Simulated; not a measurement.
# I(V) of Os(0001) + 3 layers Al(111) / 4.0 Å vacuum / Os(0001), part 2 of 2

How does Os(0001) + 3 layers Al(111) / 4.0 Å vacuum / Os(0001) conduct as the bias rises, and where does the voltage fall?

unnamed code; plane-wave DFT, PBE, PAW files; density and current solved under bias between two reservoirs (Landauer), atoms on ideal sites; PAW set soft_1 (the session's first sound run).

So far. Step 2 (Current against voltage): The biased cycles converged, and the potential of a lead differs from one period to the next by at most 145 meV, more than the few hundredths of an eV wanted.

## 4. The same junction, with changed settings

The run is repeated with changed settings as a check of sensitivity.

This step: plane-wave DFT, PBE, PAW files; density and current solved under bias between two reservoirs (Landauer), atoms on ideal sites; changed: kpoints.mp_grid.shift = [0.5, 0.5, 0.0], kpoints.mp_grid.grid = [12, 12, 1]; PAW set soft_1.

Input file input.yaml:

```yaml
crystal:
  lattice:
    - [2.7341, 0.0, 0.0]
    - [-1.36705, 2.3678000565, 0.0]
    - [0.0, 0.0, 73.0003467289]
  atoms:
    - { symbol: Os, position: [0.3333333333, 0.6666666667, 0.0958899555] }
    - { symbol: Os, position: [0.6666666667, 0.3333333333, 0.1254768013] }
    - { symbol: Os, position: [0.3333333333, 0.6666666667, 0.1550636471] }
    - { symbol: Os, position: [0.6666666667, 0.3333333333, 0.1846504928] }
    - { symbol: Os, position: [0.3333333333, 0.6666666667, 0.2142373386] }
    - { symbol: Os, position: [0.6666666667, 0.3333333333, 0.2438241844] }
    - { symbol: Os, position: [0.3333333333, 0.6666666667, 0.2734110301] }
    - { symbol: Os, position: [0.6666666667, 0.3333333333, 0.3029978759] }
    - { symbol: Os, position: [0.3333333333, 0.6666666667, 0.3325847217] }
    - { symbol: Os, position: [0.6666666667, 0.3333333333, 0.3621715675] }
    - { symbol: Os, position: [0.3333333333, 0.6666666667, 0.3917584132] }
    - { symbol: Os, position: [0.6666666667, 0.3333333333, 0.421345259] }
    - { symbol: Al, position: [0.0, 0.0, 0.4536830417] }
    - { symbol: Al, position: [0.3333333333, 0.6666666667, 0.4887717612] }
    - { symbol: Al, position: [0.6666666667, 0.3333333333, 0.5238604807] }
    - { symbol: Os, position: [0.3333333333, 0.6666666667, 0.578654741] }
    - { symbol: Os, position: [0.6666666667, 0.3333333333, 0.6082415868] }
    - { symbol: Os, position: [0.3333333333, 0.6666666667, 0.6378284325] }
    - { symbol: Os, position: [0.6666666667, 0.3333333333, 0.6674152783] }
    - { symbol: Os, position: [0.3333333333, 0.6666666667, 0.6970021241] }
    - { symbol: Os, position: [0.6666666667, 0.3333333333, 0.7265889699] }
    - { symbol: Os, position: [0.3333333333, 0.6666666667, 0.7561758156] }
    - { symbol: Os, position: [0.6666666667, 0.3333333333, 0.7857626614] }
    - { symbol: Os, position: [0.3333333333, 0.6666666667, 0.8153495072] }
    - { symbol: Os, position: [0.6666666667, 0.3333333333, 0.8449363529] }
    - { symbol: Os, position: [0.3333333333, 0.6666666667, 0.8745231987] }
    - { symbol: Os, position: [0.6666666667, 0.3333333333, 0.9041100445] }
kpoints:
  mp_grid: { grid: [12, 12, 1], shift: [0.5, 0.5, 0.0] }
hamiltonian:
  xc: pbe
  pseudopotentials: { kind: paw, paw: { folder: soft_1 } }
scf:
  occupations: { method: fermi_dirac, width: 0.1 }
  max_iter: 80
output:
  current_voltage:
    leads: [[5, 7], [20, 22]]
    bias: [0.5, -0.5, 1.0, -1.0]
    kmesh: [18, 18]
    de: 0.036
    electrode_ends: [14, 15]
  write_potential: true
  write_density: true
  volumetric_format: npy
```

Started as:

```sh
dft run input.yaml --threads 4 --pin off --max-ram 15360MiB --backend cpu --events-out ev --progress --plain --runs-dir out
```

Numbers of over 12 decimals in the logs are rounded to 6 here.

Log:

```text
Warning: crystal.symmetry: narrowed to the stabiliser of the k-point mesh — unitary ops 6 → 2; excluded 4 operations that carry a point of the 12×12×1 mesh (shift [0.5, 0.5, 0]) off the mesh (the run samples exactly the mesh kpoints.mp_grid names, as under crystal.symmetry.detect: false, and its converged state has the mesh's symmetry, not the crystal's; ε∞, the Born charges and the force constants of a linear response (`dielectric:` by the response, `phonons.method: dfpt`) are averaged over those of the crystal's operations that the state keeps within a tolerance, where `mesh_tensors`, `unaveraged_element` or `gamma_mean_max_change_ev_ang2` stands beside them; [rest of the remark cut]
[...]
Crystal: 27 atoms, lattice volume = 472.590 Å³
Basis set: ecut = 420 eV, 9285 PW (Γ)
Bands: 236, of which v1, the nominal top of the filled ones, is band 197 counted from 1 (196 counted from 0)
Symmetry: 2 space group operations
k-points: 42 of 144 (time reversal used)
[...]
SCF iter   1: F=—  HF=-274875.253110 eV  |F-HF|=—  |Δ(HF+E_count)|=         —  Δρ=5.18e-2  dr2=5.29e1  ethr=3.10e-3  ⟨swp⟩=7.3  Hψ=39410  notcnv=0  defer=15
[...]
SCF iter  11: F=-274870.822109 eV  HF=-274870.822109 eV  |F-HF|=8.61e-9  |Δ(HF+E_count)|=   5.66e-8  Δρ=2.28e-6  dr2=3.77e-8  ethr=2.54e-11  ⟨swp⟩=8.8  Hψ=35704  notcnv=0
SCF 1 converged in 11 iterations: F = -274870.822109 eV  dr2 = 3.77e-8
[...]
bias +0 V, iteration  1: dr2 8.59e-2 eV, mean Fermi level 18.3647 eV
bias +0 V, iteration  2: dr2 1.83e-3 eV, mean Fermi level 18.3661 eV
bias +0 V, iteration  3: dr2 4.44e-4 eV, mean Fermi level 18.3662 eV
bias +0 V, iteration  4: dr2 1.77e-5 eV, mean Fermi level 18.3664 eV
bias +0 V, iteration  5: dr2 2.11e-6 eV, mean Fermi level 18.3665 eV
bias +0 V, iteration  6: dr2 1.87e-7 eV, mean Fermi level 18.3666 eV
bias +0 V, iteration  7: dr2 1.60e-8 eV, mean Fermi level 18.3666 eV
bias +0.5 V, iteration  1: dr2 4.55e2 eV, mean Fermi level 18.3552 eV
bias +0.5 V, iteration  2: dr2 1.01e2 eV, mean Fermi level 18.3582 eV
bias +0.5 V, iteration  3: dr2 3.36e-1 eV, mean Fermi level 18.3550 eV
bias +0.5 V, iteration  4: dr2 5.50e-3 eV, mean Fermi level 18.3548 eV
bias +0.5 V, iteration  5: dr2 1.55e-4 eV, mean Fermi level 18.3546 eV
bias +0.5 V, iteration  6: dr2 1.87e-5 eV, mean Fermi level 18.3547 eV
bias +0.5 V, iteration  7: dr2 3.13e-6 eV, mean Fermi level 18.3547 eV
bias +0.5 V, iteration  8: dr2 2.32e-7 eV, mean Fermi level 18.3547 eV
bias +0.5 V, iteration  9: dr2 3.27e-8 eV, mean Fermi level 18.3546 eV
bias -0.5 V, iteration  1: dr2 5.14e-1 eV, mean Fermi level 18.3860 eV
bias -0.5 V, iteration  2: dr2 3.86e-2 eV, mean Fermi level 18.3857 eV
bias -0.5 V, iteration  3: dr2 9.80e-4 eV, mean Fermi level 18.3856 eV
bias -0.5 V, iteration  4: dr2 3.15e-5 eV, mean Fermi level 18.3856 eV
bias -0.5 V, iteration  5: dr2 3.70e-6 eV, mean Fermi level 18.3855 eV
bias -0.5 V, iteration  6: dr2 5.28e-7 eV, mean Fermi level 18.3855 eV
bias -0.5 V, iteration  7: dr2 5.24e-8 eV, mean Fermi level 18.3855 eV
bias +1 V, iteration  1: dr2 1.51e0 eV, mean Fermi level 18.3411 eV
bias +1 V, iteration  2: dr2 1.42e-1 eV, mean Fermi level 18.3430 eV
bias +1 V, iteration  3: dr2 4.08e-3 eV, mean Fermi level 18.3435 eV
bias +1 V, iteration  4: dr2 3.34e-4 eV, mean Fermi level 18.3437 eV
bias +1 V, iteration  5: dr2 5.80e-5 eV, mean Fermi level 18.3432 eV
bias +1 V, iteration  6: dr2 4.77e-6 eV, mean Fermi level 18.3433 eV
bias +1 V, iteration  7: dr2 7.51e-7 eV, mean Fermi level 18.3433 eV
bias +1 V, iteration  8: dr2 1.82e-7 eV, mean Fermi level 18.3433 eV
bias +1 V, iteration  9: dr2 2.87e-8 eV, mean Fermi level 18.3433 eV
bias -1 V, iteration  1: dr2 6.80e0 eV, mean Fermi level 18.4146 eV
bias -1 V, iteration  2: dr2 2.19e-1 eV, mean Fermi level 18.4132 eV
bias -1 V, iteration  3: dr2 5.13e-3 eV, mean Fermi level 18.4136 eV
bias -1 V, iteration  4: dr2 2.39e-4 eV, mean Fermi level 18.4137 eV
bias -1 V, iteration  5: dr2 1.88e-4 eV, mean Fermi level 18.4130 eV
bias -1 V, iteration  6: dr2 2.43e-5 eV, mean Fermi level 18.4131 eV
bias -1 V, iteration  7: dr2 2.37e-6 eV, mean Fermi level 18.4132 eV
bias -1 V, iteration  8: dr2 2.19e-7 eV, mean Fermi level 18.4132 eV
bias -1 V, iteration  9: dr2 2.46e-8 eV, mean Fermi level 18.4132 eV
transmission: 502 of 4914 steps passed
transmission: 988 of 4914 steps passed
[...]
transmission: 4914 of 4914 steps passed
[...]
SCF converged after 11 iterations
Free energy (F): -274870.822109 eV
[...]
Internal energy: -274870.208100 eV  (E = F + TS)
E sigma→0 (E₀):  -274870.515105 eV
Entropy (-TS):   -0.614009 eV (-22.741 meV/atom)
Fermi energy:    18.360377 eV
[...]
--- Band table (eV; the first three rows and the last of 42) ---
  k-point 0: bands = [... 193 lower, 16.7386, 16.7527, 16.7849, 16.9933, 17.1080, 17.1266, 17.1678, 17.2060, ... 35 higher]
  k-point 1: bands = [... 193 lower, 16.7742, 16.8243, 16.8258, 16.8734, 16.9508, 16.9717, 17.0235, 17.0798, ... 35 higher]
  k-point 2: bands = [... 193 lower, 17.2178, 17.2610, 17.3226, 17.4140, 17.5137, 17.6009, 17.6593, 17.6869, ... 35 higher]
  k-point 41: bands = [... 193 lower, 19.7943, 20.0276, 20.1442, 20.2123, 20.2242, 20.2320, 20.2605, 20.3304, ... 35 higher]
--- Current–voltage curve ---
[...]
electrodes : end at 38.24 and 42.24 Å
  density    : 268 bands, filled at a thermal energy of 1.000e-1 eV; current at 300 K
[...]
-0.5    -7.3580e-6          -7.3625e-6           -7.3644e-6       1.9065e-9     -0.423          -4.95e-3           69.8   7
[...]
-1    -1.3662e-5          -1.2970e-5           -1.3691e-5       1.3547e-8     -0.829          -8.01e-3          125.3   9
  At 0 V the conductance is 1.7126e-5 S, 2.6454e14 S/m².
```

The job ended after 57 min (4 threads of Arm Neoverse V1, shared host; peak memory 5.7 GiB).

Numbers from this step:

- free energy: -274870.8221 eV
- energy at zero smearing: -274870.5151 eV
- Fermi energy: 18.36 eV
- conductance at 0 V: 2.65e14 S/m²
- conductance at 0 V per cell: 0.2210 G₀
- current at 0.5 V: 8.72e-6 A
- voltage drop at 0.5 V: 0.4233 V
- current at -0.5 V: -7.36e-6 A
- voltage drop at -0.5 V: -0.4234 V
- current at 1 V: 1.50e-5 A
- voltage drop at 1 V: 0.8672 V
- current at -1 V: -1.37e-5 A
- voltage drop at -1 V: -0.8293 V
- I/V at the lowest positive bias, per cell: 0.2251 G₀

Cell area 6.474 Å². Table of current through one cell, I by bias:

```
bias (V)  current through one cell, I (μA)
  -1.000                             -13.7
  -0.500                             -7.36
   0.000                                 0
   0.500                              8.72
   1.000                              15.0
```

Curves for up to five of the biases; the window between the two Fermi levels is ±V/2. Transmission per spin, zone mean against energy, zero at the mean Fermi level; read off at these points:

```
energy (eV)    0 V  0.5 V  -0.5 V     1 V   -1 V
     -0.792      -      -       -  0.0675  0.174
     -0.720      -      -       -  0.0823  0.140
     -0.648      -      -       -   0.115  0.147
     -0.540      -  0.139   0.168   0.127  0.161
     -0.468      -  0.146   0.211   0.146  0.166
     -0.396      -  0.164   0.231   0.146  0.202
     -0.324      -  0.170   0.197   0.154  0.202
     -0.252  0.204  0.216   0.196   0.156  0.207
     -0.216  0.225  0.211   0.182   0.160  0.216
     -0.144  0.234  0.245   0.187   0.216  0.175
     -0.108  0.250  0.276   0.186   0.206  0.165
     -0.072  0.230  0.281   0.199   0.223  0.153
      0.000  0.217  0.239   0.179   0.253  0.152
      0.072  0.214  0.203   0.202   0.289  0.234
      0.144  0.199  0.208   0.196   0.229  0.209
      0.252  0.208  0.197   0.237   0.212  0.173
      0.324      -  0.218   0.186   0.190  0.146
      0.396      -  0.184   0.184   0.180  0.132
      0.468      -  0.197   0.153   0.174  0.132
      0.540      -  0.249   0.128   0.189  0.113
      0.648      -      -       -   0.174  0.121
      0.720      -      -       -   0.189  0.119
      0.792      -      -       -   0.189  0.160
```

The open channels of the leads at 0 V, zone mean by energy, zero at the Fermi level:

```
energy (eV)  channels left  channels right
     -0.288           1.23            1.23
     -0.252           1.23            1.23
     -0.216           1.23            1.23
     -0.180           1.21            1.21
     -0.144           1.27            1.21
     -0.108           1.28            1.28
     -0.072           1.19            1.19
     -0.036           1.23            1.23
      0.000           1.23            1.23
      0.036           1.23            1.26
      0.072           1.21            1.21
      0.108           1.21            1.21
      0.144           1.21            1.21
      0.180           1.21            1.21
      0.216           1.21            1.21
      0.252           1.21            1.21
      0.288           1.17            1.17
```

The Hartree potential energy less that at 0 V, planar mean by z:

```
z (Å)  0.5 V (eV)  -0.5 V (eV)  1 V (eV)  -1 V (eV)
    0     -0.0119       0.0187   -0.0248     0.0450
    5       0.219       -0.212     0.439     -0.417
   10       0.237       -0.231     0.476     -0.453
   15       0.225       -0.220     0.454     -0.432
   20       0.212       -0.208     0.428     -0.409
   25       0.194       -0.196     0.396     -0.381
   30       0.158       -0.171     0.320     -0.333
   35       0.119       -0.125     0.239     -0.265
   40     -0.0290       0.0191   -0.0446    -0.0423
   45      -0.200        0.190    -0.387      0.342
   50      -0.220        0.222    -0.455      0.432
   55      -0.243        0.247    -0.492      0.501
   60      -0.257        0.265    -0.514      0.540
   65      -0.263        0.269    -0.525      0.548
   70      -0.155        0.162    -0.312      0.332
```

With the changed settings the conductance at 0 V moves by -3.6 % from the earlier run's 2.7e14 S/m².

## 5. What came out

```
conductance at 0 V        : 2.7e14 S/m²
current density at -1 V   : -2.14e14 A/m²
current density at -0.5 V : -1.12e14 A/m²
current density at 0.5 V  : 1.32e14 A/m²
current density at 1 V    : 2.25e14 A/m²
voltage drop at 1 V       : 0.842 V
```

The junction passes 2.3e14 A/m² at 1 V and has a conductance of 2.7e14 S/m² at 0 V. With 0.23 G0 per surface cell the junction lies between tunnelling and contact. 84.2 % of the bias falls between the cuts in the two leads at 1 V, the rest at the reservoirs. From 0.5 to 1 V in size, I/V changes by a factor of 0.85 on the positive branch (near linear) and 0.96 on the negative one (near linear). At ±1 V the two directions differ by 5.2 % (12 % on the half mesh), too little to show a rectification. The leads' potential fails to repeat by up to 145 meV, more than the few hundredths of an eV wanted. On every other k-point the current differs by up to 4.7 % (at -0.5 V), a sign, though no proof, that the mesh serves. Spin-orbit coupling is left out, which matters for Os. Al(111) is compressed by 4.5 % in plane to fit Os(0001), at its own atomic volume.

[Logs are printed without paths, hosts, clocks, repeated set-up lines and the standing remarks that a program may print on its own settings, such as how far it seeks lower states.]

[Hosts, paths, dates, database ids (printed as entryN), source tags and the programs' standing remarks are cut or masked in the printed files.]
